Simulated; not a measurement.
System: GaS/GaS (GaSe type bilayer).

The cell holds 8 atoms: 4 Ga and 4 S. Its edges and angles: a = 3.591 Å, b = 3.591 Å, c = 49.100 Å, α = 90.0°, β = 90.0°, γ = 120.0°. Regions: layer 1 (GaS), 4 atoms (2 Ga and 2 S); layer 2 (GaS), 4 atoms (2 Ga and 2 S). Vacuum lies along c.

```xyz
8
Lattice="3.5910 0.0000 0.0000 -1.7955 3.1099 0.0000 0.0000 0.0000 49.1000" Properties=species:S:1:pos:R:3
Ga    0.0000    2.0733   21.6240
Ga    0.0000    2.0733   19.1748
S     1.7955    1.0366   22.7150
S     1.7955    1.0366   18.0823
Ga    0.0000    0.0000   29.9252
Ga    0.0000    0.0000   27.4760
S     1.7955    1.0366   31.0177
S     1.7955    1.0366   26.3850
```

The structure was relaxed with PBE-D3(BJ). The runs that relaxed it are not among those shown.

Gaps computed with an electronic-structure code without a self-energy: PBE 2.23 eV and HSE06 2.97 eV.

What gap should G0W0 on PBE give (6×6×1 mesh, 507 empty bands, screening to 55 eV, PAW set soft_1 files)?

About 3.24 eV: on its mesh the run moves the gap from 2.24 eV by +1.02 eV, and the mesh misses the edges by 0.01 eV. Among the scalar-relativistic levels given, HSE06 is nearest (−0.27 eV). Bands and cutoff are finite, so the gap is not at the basis limit. The miss can reach some tenths of an eV and take either sign; the mesh is an error of its own. The mesh in the plane is coarse for a sheet; gap and any exciton binding can still move on denser ones. The many-body steps are scalar-relativistic: spin-orbit coupling is not in them.

Measured cost of the runs behind these results (GaS, 8 atoms, k-mesh 6×6×1, cutoff 420 eV), all on 4 threads of Arm Neoverse N1, shared host:

| run | level | empty bands | screening cutoff | frequencies | wall time |
| --- | --- | --- | --- | --- | --- |
| SCF and bands | PBE | – | – | – | 18 s |
| G0W0 | PBE | 507 | 55 eV | contour deformation | 12 min |
| SCF and bands | HSE06 | – | – | – | 6.1 min |

[Paths, hosts, dates, memory and timing lines, banners, echoed tables and standing remarks are left out of the program output.]

[Logs are printed without paths, hosts, clocks, repeated set-up lines and the standing remarks that a program may print on its own settings, such as how far it seeks lower states.]

[Runs of the session that timed out or met a known fault of the program may be left out.]

[Cells called generated may have been cut or substituted from an entry of the Crystallography Open Database or the Materials Project.]

[Hosts, paths, dates, database ids (printed as entryN), source tags and the programs' standing remarks are cut or masked in the printed files.]
